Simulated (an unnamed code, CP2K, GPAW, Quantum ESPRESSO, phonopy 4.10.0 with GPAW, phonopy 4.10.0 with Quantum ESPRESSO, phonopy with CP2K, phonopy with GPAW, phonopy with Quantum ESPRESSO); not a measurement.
## SnSe2 (P-6m2): frozen phonons in the unit cell

Wanted: relaxed cell and Γ modes of SnSe2 (P-6m2), from more than one program.

Main program and level: Quantum ESPRESSO 7.5; DFT LDA, scalar-relativistic, plane waves, JTH PAW pseudopotentials (first level).

### Step 1. The starting structure

The cell holds 3 atoms: 1 Sn and 2 Se. Its edges and angles: a = 3.800 Å, b = 3.800 Å, c = 20.000 Å, α = 90.0°, β = 90.0°, γ = 120.0°. Vacuum lies along c.

### Step 2. A first look

A cheap run with smearing and empty bands tells whether the crystal has a gap, which sets the smearing width and the k meshes later on.

This step: DFT LDA, scalar-relativistic, plane waves, PAW; PAW set soft_1 (unnamed code).

Contents of input.yaml:

```yaml
crystal:
  lattice:
    - [3.8, 0.0, 0.0]
    - [-1.9, 3.2909, 0.0]
    - [0.0, 0.0, 20.0]
  atoms:
    - { symbol: Sn, position: [0.333333, 0.666667, 0.5] }
    - { symbol: Se, position: [0.666667, 0.333333, 0.58325] }
    - { symbol: Se, position: [0.666667, 0.333333, 0.41675] }
kpoints:
  mp_grid: { grid: [6, 6, 1] }
hamiltonian:
  xc: lda
  pseudopotentials: { kind: paw, paw: { folder: soft_1 }, xc_functional: pbe }
scf:
  occupations: { method: gaussian, width: 0.1 }
output:
  forces: true
  stress: true
  eigenvalues: true
```

Launch:

```bash
> dft run input.yaml --threads 2 --pin off --max-ram 5120MiB --backend cpu --events-out ev --progress --plain --runs-dir out
```

Numbers of over 12 decimals in the logs are rounded to 6 here.

Log:

```text
Warning: the atoms were moved onto the symmetric positions of the space group found under crystal.symmetry.tolerance 1.0e-5 (fractional; no operation is sought that the atoms, as they stand in a round, miss by more than twice it, and no atom is moved by as much as it), and the run uses the moved positions. Before a round's move an operation carried an atom to 5.07e-6 Å from where it should land, the largest such dist [...]
Engine: dft, aarch64-unknown-linux-gnu
Pseudopotentials: kind: paw
Pseudopotential: Sn, paw, valence charge 14, recommended cutoff 420 eV (normal), soft_1/Sn.paw
Pseudopotential: Se, paw, valence charge 16, recommended cutoff 420 eV (normal), soft_1/Se.paw
Functional definition: SPW92
  exchange = slater_x
  correlation = pw_c
Crystal: 3 atoms, lattice volume = 250.108 Å³
Basis set: ecut = 420 eV, 4903 PW (Γ)
[...]
E_smearing   = -0.007365  (= −TS)
  E_closure    = -0.000000  (closes the sum)
  Σ components = -16646.042926   (vs F -16646.042926, Δ=0.00e0)
--- Forces (eV/Å), atoms counted from 1 ---
  atom   1  Sn     0.00000000     0.00000000     0.00000000
  atom   2  Se     0.00000000     0.00000000     0.33655273
  atom   3  Se     0.00000000     0.00000000    -0.33655273
  max |Σ_I F_I| component: 1.11e-16 eV/Å
--- Stress (GPa, compression-positive) ---
       -1.181205       0.000000       0.000000
        0.000000      -1.181205       0.000000
        0.000000       0.000000       0.719793
  P = ⅓ Tr σ = -0.5475 GPa (-5.475 kbar)
--- Band table (eV; the first three rows and the last of 7) ---
  k-point 0: bands = [... 19 lower, -2.6364, -2.6364, -1.6910, -1.6910, -1.3635, 1.6917, 2.2471, 2.2471, ... 1 higher]
  k-point 1: bands = [... 19 lower, -3.4252, -3.1170, -2.6225, -1.8846, -0.4273, 1.5764, 2.8046, 2.8312, ... 1 higher]
  k-point 2: bands = [... 19 lower, -5.0181, -3.8394, -2.2717, -2.2264, -1.1078, 1.0707, 2.7137, 3.2806, ... 1 higher]
  k-point 6: bands = [... 19 lower, -5.3791, -5.0244, -3.9760, -1.7954, -0.6781, 0.9213, 4.1665, 4.3014, ... 1 higher]
[key lines of the parts left out:]
SCF converged after 8 iterations
Free energy (F): -16646.042926 eV
Fermi energy:    -1.664222 eV
```

Elapsed: 2.3 s, on 2 threads of Arm Neoverse V1, shared host; peak memory 0.39 GiB; 4.4 s of CPU time.

Worked out from the results:

| Item | Value |
| --- | --- |
| gap on the k-mesh | 0.07273 eV |
| area per atom | 4.168 Å² |

A gap of 0.073 eV on this mesh is too small to trust, so smearing is kept.

### Step 3. The level's own cell, Quantum ESPRESSO LDA

A level has its own equilibrium cell, which is sought here; levels that aren't relaxed below take the first one's cell. Plane waves with JTH PAW potentials: the basis doesn't move with the atoms and converges with the cutoff.

This step: DFT LDA, scalar-relativistic, plane waves, JTH PAW pseudopotentials (Quantum ESPRESSO 7.5).

Contents of relax.py:

```python
import os
import numpy as np
from ase.io import read, write
from ase.calculators.espresso import Espresso, EspressoProfile
from ase.constraints import FixSymmetry
from ase.optimize import BFGS
from ase.filters import FrechetCellFilter

def calculator(label):
    return Espresso(profile=EspressoProfile(command='mpirun -n 2 pw.x -nk 2', pseudo_dir=os.path.abspath('pseudo')), directory=label,
                    pseudopotentials={'Sn': 'Sn.upf', 'Se': 'Se.upf'}, kpts=(9, 9, 1),
                    input_data=dict(ecutwfc=54.0, ecutrho=270.0, occupations='smearing', smearing='fd', degauss=0.00735, conv_thr=1e-10,
                                    mixing_beta=0.7, electron_maxstep=200, tprnfor=True, tstress=True))

atoms = read('POSCAR')
atoms.set_constraint(FixSymmetry(atoms, symprec=1e-3))
atoms.calc = calculator('relax')
opt = BFGS(FrechetCellFilter(atoms, mask=[1, 1, 0, 0, 0, 1]), trajectory='relax.traj')
if not opt.run(fmax=0.002, steps=80):
    raise RuntimeError('relaxation not converged')
print('cell', atoms.cell.cellpar().round(4), 'volume per atom', round(atoms.get_volume() / len(atoms), 4))
```

Contents of POSCAR:

```
Sn Se
 1.0000000000000000
     3.7999999999999998    0.0000000000000000    0.0000000000000000
    -1.8999999999999999    3.2909000000000002    0.0000000000000000
     0.0000000000000000    0.0000000000000000   20.0000000000000000
 Sn  Se 
   1   2
Direct
  0.3333330000000000  0.6666670000000000  0.5000000000000000
  0.6666669999999999  0.3333330000000000  0.5832500000000000
  0.6666669999999999  0.3333330000000000  0.4167500000000001
```

Launch:

```bash
> python relax.py
```

Log:

```text
[clock times left out]
Step          Energy          fmax
BFGS:    0   -10845.677979        0.621556
BFGS:    1   -10845.690643        0.566143
BFGS:    2   -10845.742900        0.029605
BFGS:    3   -10845.743296        0.003118
BFGS:    4   -10845.743296        0.002463
BFGS:    5   -10845.743297        0.000144
cell [  3.687   3.687  20.     90.     90.    120.   ] volume per atom 78.4835
```

The steps of the relaxation:

| step | energy less that of the first step (eV) | largest force (eV/Å) | volume (Å³) |
| --- | --- | --- | --- |
| 1 | 0.0000 | 0.3107 | 250.11 |
| 2 | -0.0127 | 0.2751 | 248.63 |
| 3 | -0.0649 | 0.0147 | 234.79 |
| 4 | -0.0653 | 0.0031 | 235.46 |
| 5 | -0.0653 | 0.0025 | 235.46 |
| 6 | -0.0653 | 0.0000 | 235.45 |

| cell as run | before | after | change |
| --- | --- | --- | --- |
| a (Å) | 3.800 | 3.687 | -3.0 % |
| b (Å) | 3.800 | 3.687 | -3.0 % |

The atoms that moved most (Å, along periodic axes as changes of fractional coordinates times the final cell, across vacuum about the mean position):

| atom | dx | dy | dz | length |
| --- | --- | --- | --- | --- |
| Se2 | 0.000 | 0.000 | 0.044 | 0.044 |
| Se3 | 0.000 | 0.000 | -0.044 | 0.044 |

The relaxed structure:

```
CELL_PARAMETERS angstrom
3.68697 0.00000 0.00000
-1.84348 3.19301 0.00000
0.00000 0.00000 20.00000
ATOMIC_POSITIONS crystal
Sn 0.33333 0.66667 0.50000
Se 0.66667 0.33333 0.58544
Se 0.66667 0.33333 0.41456
```

Worked out from the results:

```yaml
area_per_atom: 3.924 Å²
```

The cutoff is raised for this step, since the stress converges more slowly than the forces and a low one would shrink the cell.

### Step 4. Displaced cells, Quantum ESPRESSO LDA (own cell)

At the zone centre all cells move alike, so single atoms of the unit cell are moved, by 0.02 Å along the few directions that symmetry leaves unlike. In this tall cell the chosen directions point almost along c, so the in-plane shifts are only some thousandths of an Å and the in-plane and shear modes carry more noise.

Contents of forces.py:

```python
import os
import numpy as np
from ase.io import read, write
from ase.calculators.espresso import Espresso, EspressoProfile
from glob import glob

def calculator(label):
    return Espresso(profile=EspressoProfile(command='mpirun -n 2 pw.x -nk 2', pseudo_dir=os.path.abspath('pseudo')), directory=label,
                    pseudopotentials={'Sn': 'Sn.upf', 'Se': 'Se.upf'}, kpts=(9, 9, 1),
                    input_data=dict(ecutwfc=40.0, ecutrho=200.0, occupations='smearing', smearing='fd', degauss=0.00735, conv_thr=1e-10,
                                    mixing_beta=0.7, electron_maxstep=200, tprnfor=True, tstress=False))

forces = []
for name in sorted(glob('POSCAR-*')):
    atoms = read(name, format='vasp')
    atoms.calc = calculator(name.replace('POSCAR', 'disp'))
    forces.append(atoms.get_forces())
    print(name, 'energy', round(atoms.get_potential_energy(), 6), 'eV  largest force', round(float(abs(forces[-1]).max()), 5), 'eV/A', flush=True)
np.save('forces.npy', np.array(forces))
```

Contents of POSCAR:

```
Sn Se
 1.0000000000000000
     3.6869699020850586    0.0000000000000000    0.0000000000000000
    -1.8434849260425290    3.1930096126280425    0.0000000000000000
     0.0000000000000000    0.0000000000000000   20.0000000000000000
 Sn  Se 
   1   2
Direct
  0.3333333333333334  0.6666666666666666  0.5000000000000000
  0.6666666666666667  0.3333333333333334  0.5854430000000000
  0.6666666666666667  0.3333333333333334  0.4145570000000001
```

Contents of displace.py:

```python
import phonopy
from phonopy.interface.calculator import read_crystal_structure, write_supercells_with_displacements

cell, info = read_crystal_structure('POSCAR', interface_mode='vasp')
ph = phonopy.Phonopy(cell, supercell_matrix=[1, 1, 1], primitive_matrix='P')
ph.generate_displacements(distance=0.02)
write_supercells_with_displacements('vasp', ph.supercell, ph.supercells_with_displacements)
ph.save('phonopy_disp.yaml')
print(len(ph.supercells_with_displacements), 'displaced supercells of', len(ph.supercell), 'atoms')
```

Launch:

```bash
> python displace.py
> python forces.py
```

Log:

```text
POSCAR-001 energy -10845.723845 eV  largest force 0.25045 eV/A
POSCAR-002 energy -10845.724633 eV  largest force 0.16991 eV/A
POSCAR-003 energy -10845.724592 eV  largest force 0.18061 eV/A
```

The largest force components lie between 0.17 and 0.25 eV/Å. The forces are taken at 40 Ry, well under the cutoff of the relaxation, so they carry a larger basis error.

### Step 5. Force constants by phonopy, Quantum ESPRESSO LDA (own cell)

Forces over shifts give the constants, symmetry fills in the rest, and the drift of the forces is removed so that the acoustic modes vanish at Γ.

Contents of phonons.py:

```python
import numpy as np
import phonopy

ph = phonopy.load('phonopy_disp.yaml', produce_fc=False, is_nac=False)
f = np.load('forces.npy')
ph.forces = f - f.mean(axis=1, keepdims=True)
ph.produce_force_constants()
ph.symmetrize_force_constants()
ph.run_qpoints([[0, 0, 0]])
print('THz', np.round(ph.qpoints.frequencies[0], 3))
ph.set_irreps([0, 0, 0], degeneracy_tolerance=0.05)
ph.show_irreps()
```

Launch:

```bash
> python phonons.py
```

Log:

```text
THz [-2.282 -2.282  0.     0.     0.     4.222  4.222  5.955  6.776]

-------------------------------
  Irreducible representations
-------------------------------
q-point: [0. 0. 0.]
Point group: -6m2
Point group at q-point: -6m2

Original rotation matrices:

     1         2         3         4         5         6
 --------  --------  --------  --------  --------  --------
  1  0  0  -1  1  0   0 -1  0   1  0  0  -1  1  0   0 -1  0
  0  1  0  -1  0  0   1 -1  0   0  1  0  -1  0  0   1 -1  0
  0  0  1   0  0 -1   0  0  1   0  0 -1   0  0  1   0  0 -1

     7         8         9        10        11        12
 --------  --------  --------  --------  --------  --------
  0 -1  0   1  0  0  -1  1  0   0 -1  0   1  0  0  -1  1  0
 -1  0  0   1 -1  0   0  1  0  -1  0  0   1 -1  0   0  1  0
  0  0 -1   0  0  1   0  0 -1   0  0  1   0  0 -1   0  0  1

Transformation matrix:

 1.000 -0.000  0.000
 0.000  1.000  0.000
 0.000  0.000  1.000

Rotation matrices after transformation matrix:

     E        S3        C3        sgh       C3        S3
 --------  --------  --------  --------  --------  --------
  1  0  0  -1  1  0   0 -1  0   1  0  0  -1  1  0   0 -1  0
  0  1  0  -1  0  0   1 -1  0   0  1  0  -1  0  0   1 -1  0
  0  0  1   0  0 -1   0  0  1   0  0 -1   0  0  1   0  0 -1

    C'2       sgv       C'2       sgv       C'2       sgv
 --------  --------  --------  --------  --------  --------
  0 -1  0   1  0  0  -1  1  0   0 -1  0   1  0  0  -1  1  0
 -1  0  0   1 -1  0   0  1  0  -1  0  0   1 -1  0   0  1  0
  0  0 -1   0  0  1   0  0 -1   0  0  1   0  0 -1   0  0  1

Character table:

  1 (  -2.282): E''
    ( 2,   0.0) ( 1,   0.0) ( 1, 180.0) ( 2, 180.0) ( 1, 180.0) ( 1,   0.0)
    ( 0,   0.0) ( 0,   0.0) ( 0,   0.0) ( 0,   0.0) ( 0,   0.0) ( 0,   0.0)

  3 (  -0.000): Not found. Try adjusting tolerance value in IRREPS.
    ( 3,   0.0) ( 2, 180.0) ( 0,   0.0) ( 1,   0.0) ( 0,   0.0) ( 2, 180.0)
    ( 1, 180.0) ( 1,   0.0) ( 1, 180.0) ( 1,   0.0) ( 1, 180.0) ( 1,   0.0)

  6 (   4.222): E'
    ( 2,   0.0) ( 1, 180.0) ( 1, 180.0) ( 2,   0.0) ( 1, 180.0) ( 1, 180.0)
    ( 0,   0.0) ( 0,   0.0) ( 0,   0.0) ( 0,   0.0) ( 0,   0.0) ( 0,   0.0)

  8 (   5.955): A1'
    ( 1,   0.0) ( 1,   0.0) ( 1,   0.0) ( 1,   0.0) ( 1,   0.0) ( 1,   0.0)
    ( 1,   0.0) ( 1,   0.0) ( 1,   0.0) ( 1,   0.0) ( 1,   0.0) ( 1,   0.0)

  9 (   6.776): A2''
    ( 1,   0.0) ( 1, 180.0) ( 1,   0.0) ( 1, 180.0) ( 1,   0.0) ( 1, 180.0)
    ( 1, 180.0) ( 1,   0.0) ( 1, 180.0) ( 1,   0.0) ( 1, 180.0) ( 1,   0.0)
```

Worked out from the results:

| Property | Result |
| --- | --- |
| highest optical zone-centre mode (no LO-TO term) | 226.0 cm⁻¹ |
| lowest optical zone-centre mode | -76.11 cm⁻¹ |

No LO-TO term; unit eigenvectors of the mass-weighted matrix. The modes at Γ (shares of kinetic energy by element, %) (negative means imaginary):

| mode | frequency (cm⁻¹) | Sn % | Se % |
| --- | --- | --- | --- |
| 1 | -76.1 | 0 | 100 |
| 2 | -76.1 | 0 | 100 |
| 3 | 0.0 | 43 | 57 |
| 4 | 0.0 | 43 | 57 |
| 5 | 0.0 | 43 | 57 |
| 6 | 140.8 | 57 | 43 |
| 7 | 140.8 | 57 | 43 |
| 8 | 198.6 | 0 | 100 |
| 9 | 226.0 | 57 | 43 |

Displacements in mode 2 (-76.1 cm⁻¹), the largest set to 1:
```
Sn1  0.00  0.00  0.00
Se2 -0.27 -1.00  0.00
Se3  0.27  1.00  0.00
```

Displacements in mode 8 (198.6 cm⁻¹), the largest set to 1:
```
Sn1  0.00  0.00  0.00
Se2  0.00  0.00 -1.00
Se3  0.00  0.00  1.00
```

The lowest optical mode at Γ is imaginary, 76i cm⁻¹.

### Step 6. Relaxing the cell, GPAW LDA

A level has its own equilibrium cell, which is sought here; levels that aren't relaxed below take the first one's cell. Plane waves don't move with the atoms and converge with the cutoff; the PAW setups add fixed atomic parts.

This step: DFT LDA, scalar-relativistic, plane waves, GPAW PAW setups (GPAW 26.7.0).

Contents of relax.py:

```python
import os
import numpy as np
from ase.io import read, write
from gpaw import GPAW, PW, FermiDirac
from ase.constraints import FixSymmetry
from ase.optimize import BFGS
from ase.filters import FrechetCellFilter

def calculator(label):
    return GPAW(mode=PW(650), xc='LDA', kpts={'size': (9, 9, 1), 'gamma': True}, occupations=FermiDirac(0.1),
                convergence={'forces': 1e-4, 'density': 1e-7}, maxiter=200, txt=label + '.txt')

atoms = read('POSCAR')
atoms.set_constraint(FixSymmetry(atoms, symprec=1e-3))
atoms.calc = calculator('relax')
opt = BFGS(FrechetCellFilter(atoms, mask=[1, 1, 0, 0, 0, 1]), trajectory='relax.traj')
if not opt.run(fmax=0.002, steps=80):
    raise RuntimeError('relaxation not converged')
print('cell', atoms.cell.cellpar().round(4), 'volume per atom', round(atoms.get_volume() / len(atoms), 4))
```

POSCAR is that of step 4.

Launch:

```bash
> mpirun -n 2 gpaw python relax.py
```

Log:

```text
[clock times left out]
Step          Energy          fmax
BFGS:    0      -13.074109        0.026418
BFGS:    1      -13.074128        0.022246
BFGS:    2      -13.074178        0.006701
BFGS:    3      -13.074180        0.005889
BFGS:    4      -13.074184        0.000167
cell [  3.6886   3.6886  20.      90.      90.     120.    ] volume per atom 78.552
cell [  3.6886   3.6886  20.      90.      90.     120.    ] volume per atom 78.552
```

Little changed from the start: no atom moved by 0.005 Å and no cell edge by 0.1 %.

Worked out from the results:

```
area per atom : 3.928 Å²
```

The cutoff is raised for this step, since the stress converges more slowly than the forces and a low one would shrink the cell.

### Step 7. Forces on displaced atoms, GPAW LDA (own cell)

In this tall cell the chosen directions point almost along c, so the in-plane shifts are only some thousandths of an Å and the in-plane and shear modes carry more noise.

Contents of forces.py:

```python
import os
import numpy as np
from ase.io import read, write
from gpaw import GPAW, PW, FermiDirac
from glob import glob
from ase.parallel import parprint, world

def calculator(label):
    return GPAW(mode=PW(600), xc='LDA', kpts={'size': (9, 9, 1), 'gamma': True}, occupations=FermiDirac(0.1),
                convergence={'forces': 1e-4, 'density': 1e-7}, maxiter=200, txt=label + '.txt')

forces = []
for name in sorted(glob('POSCAR-*')):
    atoms = read(name, format='vasp')
    atoms.calc = calculator(name.replace('POSCAR', 'disp'))
    forces.append(atoms.get_forces())
    parprint(name, 'energy', round(atoms.get_potential_energy(), 6), 'eV  largest force', round(float(abs(forces[-1]).max()), 5), 'eV/A', flush=True)
if world.rank == 0:
    np.save('forces.npy', np.array(forces))
```

Contents of POSCAR:

```
Sn Se
 1.0000000000000000
     3.6885784010100395    0.0000000000000000    0.0000000000000000
    -1.8442892005050200    3.1944025991252798    0.0000000000000000
     0.0000000000000000    0.0000000000000000   20.0000000000000000
 Sn  Se 
   1   2
Direct
  0.3333333333333333  0.6666666666666666  0.5000000000000000
  0.6666666666666666  0.3333333333333333  0.5853120000000001
  0.6666666666666666  0.3333333333333333  0.4146880000000001
```

displace.py is that of step 4.

Launch:

```bash
> python displace.py
> mpirun -n 2 gpaw python forces.py
```

Log:

```text
POSCAR-001 energy -13.053897 eV  largest force 0.25345 eV/A
POSCAR-002 energy -13.054108 eV  largest force 0.17066 eV/A
POSCAR-003 energy -13.055323 eV  largest force 0.18405 eV/A
```

Worked out from the results:

| Quantity | Value |
| --- | --- |
| net force left over, by displaced cell | 0, 1.00e-5, 1.00e-5 eV/Å |

The largest force components lie between 0.17 and 0.25 eV/Å.

### Step 8. Force constants by phonopy, GPAW LDA (own cell)

phonons.py is that of step 5.

Launch:

```bash
> python phonons.py
```

Log:

```text
THz [-2.308 -2.308 -0.    -0.     0.     4.214  4.214  5.99   6.817]

-------------------------------
  Irreducible representations
-------------------------------
q-point: [0. 0. 0.]
Point group: -6m2
Point group at q-point: -6m2

Original rotation matrices:

     1         2         3         4         5         6
 --------  --------  --------  --------  --------  --------
  1  0  0  -1  1  0   0 -1  0   1  0  0  -1  1  0   0 -1  0
  0  1  0  -1  0  0   1 -1  0   0  1  0  -1  0  0   1 -1  0
  0  0  1   0  0 -1   0  0  1   0  0 -1   0  0  1   0  0 -1

     7         8         9        10        11        12
 --------  --------  --------  --------  --------  --------
  0 -1  0   1  0  0  -1  1  0   0 -1  0   1  0  0  -1  1  0
 -1  0  0   1 -1  0   0  1  0  -1  0  0   1 -1  0   0  1  0
  0  0 -1   0  0  1   0  0 -1   0  0  1   0  0 -1   0  0  1

Transformation matrix:

 1.000  0.000  0.000
 0.000  1.000  0.000
 0.000  0.000  1.000

Rotation matrices after transformation matrix:

     E        S3        C3        sgh       C3        S3
 --------  --------  --------  --------  --------  --------
  1  0  0  -1  1  0   0 -1  0   1  0  0  -1  1  0   0 -1  0
  0  1  0  -1  0  0   1 -1  0   0  1  0  -1  0  0   1 -1  0
  0  0  1   0  0 -1   0  0  1   0  0 -1   0  0  1   0  0 -1

    C'2       sgv       C'2       sgv       C'2       sgv
 --------  --------  --------  --------  --------  --------
  0 -1  0   1  0  0  -1  1  0   0 -1  0   1  0  0  -1  1  0
 -1  0  0   1 -1  0   0  1  0  -1  0  0   1 -1  0   0  1  0
  0  0 -1   0  0  1   0  0 -1   0  0  1   0  0 -1   0  0  1

Character table:

  1 (  -2.308): E''
    ( 2,   0.0) ( 1,   0.0) ( 1, 180.0) ( 2, 180.0) ( 1, 180.0) ( 1,   0.0)
    ( 0,   0.0) ( 0,   0.0) ( 0,   0.0) ( 0,   0.0) ( 0,   0.0) ( 0,   0.0)

  3 (  -0.000): Not found. Try adjusting tolerance value in IRREPS.
    ( 3,   0.0) ( 2, 180.0) ( 0,   0.0) ( 1,   0.0) ( 0,   0.0) ( 2, 180.0)
    ( 1, 180.0) ( 1,   0.0) ( 1, 180.0) ( 1,   0.0) ( 1, 180.0) ( 1,   0.0)

  6 (   4.214): E'
    ( 2,   0.0) ( 1, 180.0) ( 1, 180.0) ( 2,   0.0) ( 1, 180.0) ( 1, 180.0)
    ( 0,   0.0) ( 0,   0.0) ( 0,   0.0) ( 0,   0.0) ( 0,   0.0) ( 0,   0.0)

  8 (   5.990): A1'
    ( 1,   0.0) ( 1,   0.0) ( 1,   0.0) ( 1,   0.0) ( 1,   0.0) ( 1,   0.0)
    ( 1,   0.0) ( 1,   0.0) ( 1,   0.0) ( 1,   0.0) ( 1,   0.0) ( 1,   0.0)

  9 (   6.817): A2''
    ( 1,   0.0) ( 1, 180.0) ( 1,   0.0) ( 1, 180.0) ( 1,   0.0) ( 1, 180.0)
    ( 1, 180.0) ( 1,   0.0) ( 1, 180.0) ( 1,   0.0) ( 1, 180.0) ( 1,   0.0)
```

Numbers from this step:

- highest optical zone-centre mode (no LO-TO term): 227.4 cm⁻¹
- lowest optical zone-centre mode: -76.97 cm⁻¹

No LO-TO term; unit eigenvectors of the mass-weighted matrix. The modes at Γ (shares of kinetic energy by element, %) (negative means imaginary):

| mode | frequency (cm⁻¹) | Sn % | Se % |
| --- | --- | --- | --- |
| 1 | -77.0 | 0 | 100 |
| 2 | -77.0 | 0 | 100 |
| 3 | 0.0 | 43 | 57 |
| 4 | 0.0 | 43 | 57 |
| 5 | 0.0 | 43 | 57 |
| 6 | 140.6 | 57 | 43 |
| 7 | 140.6 | 57 | 43 |
| 8 | 199.8 | 0 | 100 |
| 9 | 227.4 | 57 | 43 |

The highest optical mode goes from 226.0 cm⁻¹ in the first level to 227.4 cm⁻¹, in a cell 0.1 % larger.

[end of part 1 of 2]

[Host names and launcher messages were left out of these logs when they were recorded.]

[Logs are printed without paths, hosts, clocks, repeated set-up lines and the standing remarks that a program may print on its own settings, such as how far it seeks lower states.]

[Hosts, paths, dates, database ids (printed as entryN), source tags and the programs' standing remarks are cut or masked in the printed files.]
